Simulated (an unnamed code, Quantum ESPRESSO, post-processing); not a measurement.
# Mo(110), 4 layers, one monolayer of Na on longbridge sites against a metal electrode, part 4 of 7

Wanted: the capacitance of Mo(110), 4 layers, one monolayer of Na on longbridge sites by the effective screening medium.

Quantum ESPRESSO 7.5; plane-wave DFT, PBE, GBRV ultrasoft pseudopotentials; geometry by the unnamed code with PAW datasets.

So far. Step 5 (Ground state): The electrode's potential over the Fermi level goes from 2.351 to 3.545 eV, the far face's from 4.714 to 4.717 eV. Step 6 (Ground state: charge 0.0105 e): The electrode's potential over the Fermi level goes from 3.545 to 4.785 eV, the far face's from 4.717 to 4.717 eV.

**7. SCF with pw.x: charge 0.021 e**

Input file q4.in:

```
&control
  prefix = 'q4'
  outdir = './out'
  pseudo_dir = './pseudo'
  calculation = 'scf'
  tprnfor = .true.
/
&system
  ibrav = 0
  nat = 5
  ntyp = 2
  ecutwfc = 40
  ecutrho = 200
  occupations = 'smearing'
  smearing = 'mv'
  degauss = 0.02
  assume_isolated = 'esm'
  esm_bc = 'bc3'
  tot_charge = 0.021
/
&electrons
  conv_thr = 1e-08
  mixing_beta = 0.4
  electron_maxstep = 120
  mixing_mode = 'local-TF'
  startingpot = 'file'
/
ATOMIC_SPECIES
  Mo  95.9500  mo_pbe_v1.uspp.F.UPF
  Na  22.9898  na_pbe_v1.5.uspp.F.UPF
CELL_PARAMETERS angstrom
  2.22738636070000 -1.57500000000000 0.00000000000000
  2.22738636070000 1.57500000000000 0.00000000000000
  0.00000000000000 0.00000000000000 24.68215908220000
ATOMIC_POSITIONS crystal
  Mo  0.000000000000 0.000000000000 -0.166914305139
  Mo  0.500000000000 0.500000000000 -0.076671536939
  Mo  -0.000000000000 0.000000000000 0.014269333987
  Mo  0.500000000000 0.500000000000 0.102795308728
  Na  0.000000000000 -0.000000000000 0.216115835522
K_POINTS automatic
  10 10 1 0 0 0
```

Command:

```console
> cp -r out/q3.save out/q4.save
> OMP_NUM_THREADS=1 mpirun -n 4 pw.x -nk 4 -in q4.in > q4.out
```

The program printed:

```text
[banner, memory and clock lines left out]
Program PWSCF v.7.5 starts
[...]
Message from routine setup:
[...]
number of electrons       =        64.98
     number of Kohn-Sham states=           39
     kinetic-energy cutoff     =      40.0000  Ry
     charge density cutoff     =     200.0000  Ry
[...]
number of k points=    31  Marzari-Vanderbilt smearing, width (Ry)=  0.0200
[...]
Dense  grid:    55867 G-vectors     FFT dimensions: (  24,  24, 216)
[...]
The initial density is read from file :
[...]
negative rho (up, down):  2.709E-03 0.000E+00
     Starting wfcs are   57 randomized atomic wfcs
[...]
negative rho (up, down):  2.863E-03 0.000E+00
[...]
estimated scf accuracy    <       2.88841586 Ry
[...]
negative rho (up, down):  2.588E-03 0.000E+00
[...]
estimated scf accuracy    <       0.26477286 Ry
[...]
negative rho (up, down):  1.581E-03 0.000E+00
[...]
estimated scf accuracy    <       0.11288653 Ry
[...]
negative rho (up, down):  1.564E-03 0.000E+00
[...]
estimated scf accuracy    <       0.12820278 Ry
[...]
negative rho (up, down):  1.212E-03 0.000E+00
[...]
estimated scf accuracy    <       0.02811521 Ry
[...]
negative rho (up, down):  1.136E-03 0.000E+00
[...]
estimated scf accuracy    <       0.01167338 Ry
[...]
negative rho (up, down):  1.283E-03 0.000E+00
[...]
estimated scf accuracy    <       0.00724796 Ry
[...]
negative rho (up, down):  1.463E-03 0.000E+00
[...]
estimated scf accuracy    <       0.00138028 Ry
[...]
negative rho (up, down):  1.502E-03 0.000E+00
[...]
estimated scf accuracy    <       0.00113723 Ry
[...]
negative rho (up, down):  1.781E-03 0.000E+00
[...]
estimated scf accuracy    <       0.00096690 Ry
[...]
negative rho (up, down):  1.842E-03 0.000E+00
[...]
estimated scf accuracy    <       0.00106501 Ry
[...]
negative rho (up, down):  1.844E-03 0.000E+00
[...]
estimated scf accuracy    <       0.00021810 Ry
[...]
negative rho (up, down):  1.841E-03 0.000E+00
[...]
estimated scf accuracy    <       0.00019963 Ry
[...]
negative rho (up, down):  1.992E-03 0.000E+00
[...]
estimated scf accuracy    <       0.00016207 Ry
[...]
negative rho (up, down):  2.270E-03 0.000E+00
[...]
estimated scf accuracy    <       0.00005292 Ry
[...]
negative rho (up, down):  2.248E-03 0.000E+00
[...]
estimated scf accuracy    <       0.00016721 Ry
[...]
negative rho (up, down):  2.599E-03 0.000E+00
[...]
estimated scf accuracy    <       0.00007270 Ry
[...]
negative rho (up, down):  2.704E-03 0.000E+00
[...]
estimated scf accuracy    <       0.00000990 Ry
[...]
negative rho (up, down):  2.682E-03 0.000E+00
[...]
estimated scf accuracy    <       0.00002126 Ry
[...]
negative rho (up, down):  2.767E-03 0.000E+00
[...]
estimated scf accuracy    <       0.00000168 Ry
[...]
negative rho (up, down):  2.762E-03 0.000E+00
[...]
estimated scf accuracy    <       0.00000247 Ry
[...]
negative rho (up, down):  2.762E-03 0.000E+00
[...]
estimated scf accuracy    <       0.00000238 Ry
[...]
negative rho (up, down):  2.781E-03 0.000E+00
[...]
estimated scf accuracy    <       0.00000029 Ry
[...]
negative rho (up, down):  2.782E-03 0.000E+00
[...]
estimated scf accuracy    <       0.00000011 Ry
[...]
negative rho (up, down):  2.782E-03 0.000E+00
[...]
estimated scf accuracy    <       0.00000006 Ry
[...]
negative rho (up, down):  2.783E-03 0.000E+00
[...]
estimated scf accuracy    <       0.00000002 Ry
[...]
negative rho (up, down):  2.786E-03 0.000E+00
[...]
estimated scf accuracy    <       0.00000001 Ry
[...]
negative rho (up, down):  2.787E-03 0.000E+00
[...]
estimated scf accuracy    <       0.00000001 Ry
[...]
negative rho (up, down):  2.788E-03 0.000E+00
[...]
the Fermi energy is    -6.0612 ev
!    total energy              =    -652.50442664 Ry
     estimated scf accuracy    <          2.7E-09 Ry
     smearing contrib. (-TS)   =      -0.00141314 Ry
     internal energy E=F+TS    =    -652.50301349 Ry
[...]
one-electron contribution =  -83927.23329348 Ry
     hartree contribution      =   41940.17572868 Ry
     xc contribution           =     -91.62127523 Ry
     ewald contribution        =   41426.17582654 Ry
     convergence has been achieved in  29 iterations
     negative rho (up, down):  2.788E-03 0.000E+00
[...]
Total force =     0.026506     Total SCF correction =     0.000281
[...]
```

Read from the output:

* Fermi energy: -6.061 eV
* slope of the potential above: 0.5414 eV/Å
* vacuum line at the upper end of the cell, over the Fermi level: 6.061 eV

The electrode's potential over the Fermi level goes from 4.785 to 6.061 eV, the far face's from 4.717 to 4.717 eV.

**8. Self-consistent run: charge 0.0421 e**

q5.in, as its differences from the input of step 7:

```diff
@@ -1,3 +1,3 @@
 &control
-  prefix = 'q4'
+  prefix = 'q5'
   outdir = './out'
@@ -18,3 +18,3 @@
   esm_bc = 'bc3'
-  tot_charge = 0.021
+  tot_charge = 0.0421
 /
```

Command:

```console
> cp -r out/q4.save out/q5.save
> OMP_NUM_THREADS=1 mpirun -n 4 pw.x -nk 4 -in q5.in > q5.out
```

The program printed:

```text
[banner, memory and clock lines left out]
Program PWSCF v.7.5 starts
[...]
Message from routine setup:
[...]
number of electrons       =        64.96
     number of Kohn-Sham states=           39
     kinetic-energy cutoff     =      40.0000  Ry
     charge density cutoff     =     200.0000  Ry
[...]
number of k points=    31  Marzari-Vanderbilt smearing, width (Ry)=  0.0200
[...]
Dense  grid:    55867 G-vectors     FFT dimensions: (  24,  24, 216)
[...]
The initial density is read from file :
[...]
negative rho (up, down):  2.787E-03 0.000E+00
     Starting wfcs are   57 randomized atomic wfcs
[...]
negative rho (up, down):  3.676E-03 0.000E+00
[...]
estimated scf accuracy    <       9.26119070 Ry
[...]
negative rho (up, down):  3.708E-03 0.000E+00
[...]
estimated scf accuracy    <       0.86236033 Ry
[...]
negative rho (up, down):  2.374E-03 0.000E+00
[...]
estimated scf accuracy    <       0.41359419 Ry
[...]
negative rho (up, down):  2.077E-03 0.000E+00
[...]
estimated scf accuracy    <       1.04342172 Ry
[...]
negative rho (up, down):  1.803E-03 0.000E+00
[...]
estimated scf accuracy    <       0.08656084 Ry
[...]
negative rho (up, down):  8.316E-04 0.000E+00
[...]
estimated scf accuracy    <       0.04383354 Ry
[...]
negative rho (up, down):  8.800E-04 0.000E+00
[...]
estimated scf accuracy    <       0.06444580 Ry
[...]
negative rho (up, down):  7.667E-04 0.000E+00
[...]
estimated scf accuracy    <       0.01890933 Ry
[...]
negative rho (up, down):  7.427E-04 0.000E+00
[...]
estimated scf accuracy    <       0.02503395 Ry
[...]
negative rho (up, down):  1.136E-03 0.000E+00
[...]
estimated scf accuracy    <       0.02324042 Ry
[...]
negative rho (up, down):  1.642E-03 0.000E+00
[...]
estimated scf accuracy    <       0.02549672 Ry
[...]
negative rho (up, down):  1.323E-03 0.000E+00
[...]
estimated scf accuracy    <       0.00952091 Ry
[...]
negative rho (up, down):  1.393E-03 0.000E+00
[...]
estimated scf accuracy    <       0.00170192 Ry
[...]
negative rho (up, down):  1.300E-03 0.000E+00
[...]
estimated scf accuracy    <       0.00033270 Ry
[...]
negative rho (up, down):  1.374E-03 0.000E+00
[...]
estimated scf accuracy    <       0.00076110 Ry
[...]
negative rho (up, down):  1.571E-03 0.000E+00
[...]
estimated scf accuracy    <       0.00086348 Ry
[...]
negative rho (up, down):  1.931E-03 0.000E+00
[...]
estimated scf accuracy    <       0.00098360 Ry
[...]
negative rho (up, down):  2.233E-03 0.000E+00
[...]
estimated scf accuracy    <       0.00194256 Ry
[...]
negative rho (up, down):  2.209E-03 0.000E+00
[...]
estimated scf accuracy    <       0.00065003 Ry
[...]
negative rho (up, down):  2.213E-03 0.000E+00
[...]
estimated scf accuracy    <       0.00035678 Ry
[...]
negative rho (up, down):  2.204E-03 0.000E+00
[...]
estimated scf accuracy    <       0.00034393 Ry
[...]
negative rho (up, down):  2.570E-03 0.000E+00
[...]
estimated scf accuracy    <       0.00013498 Ry
[...]
negative rho (up, down):  2.836E-03 0.000E+00
[...]
estimated scf accuracy    <       0.00000729 Ry
[...]
negative rho (up, down):  2.782E-03 0.000E+00
[...]
estimated scf accuracy    <       0.00001908 Ry
[...]
negative rho (up, down):  2.885E-03 0.000E+00
[...]
estimated scf accuracy    <       0.00000793 Ry
[...]
negative rho (up, down):  2.814E-03 0.000E+00
[...]
estimated scf accuracy    <       0.00001104 Ry
[...]
negative rho (up, down):  2.831E-03 0.000E+00
[...]
estimated scf accuracy    <       0.00000084 Ry
[...]
negative rho (up, down):  2.822E-03 0.000E+00
[...]
estimated scf accuracy    <       0.00000150 Ry
[...]
negative rho (up, down):  2.796E-03 0.000E+00
[...]
estimated scf accuracy    <       0.00000138 Ry
[...]
negative rho (up, down):  2.810E-03 0.000E+00
[...]
estimated scf accuracy    <       0.00000071 Ry
[...]
negative rho (up, down):  2.861E-03 0.000E+00
[...]
estimated scf accuracy    <       0.00000040 Ry
[...]
negative rho (up, down):  2.886E-03 0.000E+00
[...]
estimated scf accuracy    <       0.00000015 Ry
[...]
negative rho (up, down):  2.893E-03 0.000E+00
[...]
estimated scf accuracy    <       0.00000007 Ry
[...]
negative rho (up, down):  2.897E-03 0.000E+00
[...]
estimated scf accuracy    <       0.00000001 Ry
[...]
negative rho (up, down):  2.913E-03 0.000E+00
[...]
the Fermi energy is    -8.7083 ev
!    total energy              =    -652.49294669 Ry
     estimated scf accuracy    <          3.1E-09 Ry
     smearing contrib. (-TS)   =      -0.00150573 Ry
     internal energy E=F+TS    =    -652.49144095 Ry
[...]
one-electron contribution =  -83914.56418071 Ry
     hartree contribution      =   41927.51234247 Ry
     xc contribution           =     -91.61542925 Ry
     ewald contribution        =   41426.17582654 Ry
     convergence has been achieved in  35 iterations
     negative rho (up, down):  2.913E-03 0.000E+00
[...]
Total force =     0.026504     Total SCF correction =     0.000273
[...]
```

Read from the output:

- Fermi energy: -8.708 eV
- vacuum line at the lower end of the cell, over the Fermi level: 4.716 eV
- slope of the potential above: 1.086 eV/Å
- vacuum line at the upper end of the cell, over the Fermi level: 8.708 eV

The electrode's potential over the Fermi level goes from 6.061 to 8.708 eV, the far face's from 4.717 to 4.716 eV.

Gauss's law asks for a slope of 180.95 q/A = 1.086 eV/Å in the gap; the run gives 1.086.

Each curve counts from the Fermi level of its own run.

The potential energy (potential at -0.021 e) oscillates, so the rows of the table below give means over windows of 2.29 Å about each position, cut where the curve ends. Its maxima inside the range that stand out by 2 % of the span (Å: eV): -3.0: -2.18, -0.8: -2.21, 1.5: -2.53, 4.0: 1.62, 5.4: 40.3, 8.1: 3.15. Its minima: -4.1: -34.3, -1.9: -34.5, 0.3: -34.7, 2.5: -34.2, 4.6: -0.494, 6.2: -1.37.

The runs together. Potential energy against z; means over each step:

| z (Å) | potential at -0.021 e (eV) | potential at -0.0105 e (eV) | potential at 0 e (eV) | potential at 0.0105 e (eV) | potential at 0.021 e (eV) | potential at 0.0421 e (eV) |
| --- | --- | --- | --- | --- | --- | --- |
| -11.20 | 4.72 | 4.71 | 4.72 | 4.72 | 4.72 | 4.72 |
| -8.91 | 4.72 | 4.71 | 4.71 | 4.71 | 4.71 | 4.71 |
| -6.62 | 4.22 | 4.21 | 4.22 | 4.22 | 4.22 | 4.22 |
| -4.33 | -15.1 | -15.1 | -15.1 | -15.1 | -15.1 | -15.1 |
| -2.04 | -15.9 | -15.9 | -15.9 | -15.9 | -15.9 | -15.9 |
| 0.25 | -15.9 | -15.9 | -15.9 | -15.9 | -15.9 | -15.9 |
| 2.54 | -15.4 | -15.4 | -15.4 | -15.4 | -15.4 | -15.4 |
| 4.83 | 14.3 | 14.3 | 14.3 | 14.3 | 14.3 | 14.2 |
| 7.12 | 1.87 | 1.88 | 1.89 | 1.91 | 1.94 | 2.02 |
| 9.41 | 2.73 | 3.09 | 3.51 | 3.97 | 4.46 | 5.52 |
| 11.70 | 1.74 | 2.61 | 3.54 | 4.53 | 5.55 | 7.68 |

**9. Potential against charge, and the capacitance**

Read from the output:

```
mean capacitance (straight-line fit) : 1.920 μF/cm²
effective gap ε₀/C                   : 4.611 Å
```

The electrode's potential less the Fermi level by charge of the slab:

| charge of the slab (1e13 e/cm²) | electrode's potential less the Fermi level (eV) |
| --- | --- |
| -2.99 | 1.23 |
| -1.50 | 2.35 |
| 0.00 | 3.55 |
| 1.50 | 4.79 |
| 2.99 | 6.06 |
| 6.00 | 8.71 |

The differential capacitance by charge of the slab:

| charge of the slab (1e13 e/cm²) | differential capacitance (μF/cm²) |
| --- | --- |
| -2.24 | 2.13 |
| -0.75 | 2.01 |
| 0.75 | 1.93 |
| 2.24 | 1.88 |
| 4.50 | 1.82 |

[end of part 4 of 7]

[Logs are printed without paths, hosts, clocks, repeated set-up lines and the standing remarks that a program may print on its own settings, such as how far it seeks lower states.]

[Hosts, paths, dates, database ids (printed as entryN), source tags and the programs' standing remarks are cut or masked in the printed files.]

[Maps of the electrostatic potential energy from the unnamed code leave out the sawtooth potential of an applied field or a dipole correction, so their vacuum need not be flat; planar profiles and work functions include it.]
